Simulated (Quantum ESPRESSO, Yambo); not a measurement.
Two runs on PtSe2 (1T monolayer).

The cell holds 3 atoms: 1 Pt and 2 Se. Cell: a = 3.749 Å, b = 3.749 Å, c = 15.000 Å, α = 90.0°, β = 90.0°, γ = 120.0°. Vacuum lies along c.

```xyz
3
Lattice="3.7489 0.0000 0.0000 -1.8745 3.2467 0.0000 0.0000 0.0000 15.0000" Properties=species:S:1:pos:R:3
Pt    0.0000    0.0000    7.5000
Se    0.0000    2.1644    8.8069
Se    1.8745    1.0822    6.1931
```

The structure was relaxed with PBE. The runs that relaxed it are not among those shown. Spin-orbit coupling is left out unless a run names it.

The first (Yambo, G0W0 on PBE, norm-conserving files, 6×6×1 mesh, 145 bands, screening to 108.8 eV, Godby-Needs plasmon pole) moved the gap on the mesh from 1.67 eV to 2.77 eV.

Q: What gap does the second give (Yambo, one-shot Hartree-Fock on PBE, norm-conserving files, 6×6×1 mesh, 145 bands, static)?

6.21 eV, that is +3.44 eV from the first. Without screening, exchange opens the gap far too much.

A denser mesh or path gives a starting gap of 1.39 eV: the GW mesh misses a band edge, so its gaps are not the fundamental one.

The runs have no spin polarisation. For a closed low-spin shell that is the natural state; where a d or f shell is open it is a constraint, and the gap is then not the crystal's own.

Wall times in the study that this comes from, which may hold more runs than are used here (PtSe2, 3 atoms, cutoff 104 Ry), all on 8 MPI ranks of Arm Neoverse V2, shared host:

| program | run | level | k-mesh | bands | wall time |
| --- | --- | --- | --- | --- | --- |
| Quantum ESPRESSO's pw.x | SCF | PBE | 9×9×1 | – | 27 s |
| Quantum ESPRESSO's pw.x | states at fixed density | PBE | 6×6×1 | 275 | 70 s |

Each time is that of one step. Some steps read the files of earlier runs, which need not all be listed here.

[Paths, hosts, dates, memory and timing lines, banners, echoed tables and standing remarks are left out of the program output.]

[Logs are printed without paths, hosts, clocks, repeated set-up lines and the standing remarks that a program may print on its own settings, such as how far it seeks lower states.]

[Runs of the session that timed out or met a known fault of the program may be left out.]

[Hosts, paths, dates, database ids (printed as entryN), source tags and the programs' standing remarks are cut or masked in the printed files.]

[This study's Quantum ESPRESSO runs used version 7.5.]
